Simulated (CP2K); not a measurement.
Two runs for the C K edge of hexafluoroacetone. Run A: CP2K XAS_TDP, all-electron GAPW, PBEh(45%), aug-cc-pVDZ, TDA, no relativity. Run B has a fault in its input.

First lines with a strength over 0.0015. A:

| atom | energy (eV) | states | strength, one atom |
| --- | --- | --- | --- |
| C2 (bonded to 2 C and O) | 281.75 | 1 | 0.0654 |
|  | 288.82 | 1 | 0.0095 |
|  | 289.39 | 1 | 0.0065 |
|  | 290.32 | 1 | 0.0032 |
|  | 290.43 | 1 | 0.0358 |
| C3 (bonded to C and 3 F), 2 alike | 288.17 | 1 | 0.0201 |
|  | 290.43 | 1 | 0.0810 |
|  | 291.62 | 1 | 0.0770 |
|  | 291.77 | 1 | 0.0719 |
|  | 293.26 | 1 | 0.0122 |

B:

| atom | energy (eV) | states | strength, one atom |
| --- | --- | --- | --- |
| C2 (bonded to 2 C and O) | 289.16 | 1 | 0.0316 |
|  | 292.75 | 1 | 0.0030 |
|  | 295.64 | 1 | 0.0023 |
|  | 296.43 | 1 | 0.0020 |
|  | 296.50 | 1 | 0.0022 |
| C3 (bonded to C and 3 F), 2 alike | 296.55 | 1 | 0.0018 |
|  | 297.52 | 1 | 0.0091 |
|  | 298.30 | 1 | 0.0023 |
|  | 298.62 | 1 | 0.0123 |
|  | 298.95 | 1 | 0.0029 |

What went wrong in run B?

Exact exchange is left out of the kernel though the ground state has it (exact exchange in the kernel to 0). Against PBEh(45%) in aug-cc-pVDZ, the leading lines move by +7.41 eV (C2, to 289.16) and +7.09 eV (C3, to 297.52); the strength of C2's goes from 0.0654 to 0.0316. The next line of C2 over the strength cut lies 3.59 eV higher, against 7.07. Another fault could leave a like mark.

Wall times of the underlying runs (CP2K, PBEh(45%), all-electron, C3F6O, 10 atoms, basis aug-cc-pVDZ), all on 2 threads of Arm Neoverse V1, shared host:

| run | wall time |
| --- | --- |
| core-level spectrum | 90 s |
| core-level spectrum (altered settings) | 36 s |

[Hosts, paths, dates, database ids (printed as entryN), source tags and the programs' standing remarks are cut or masked in the printed files.]
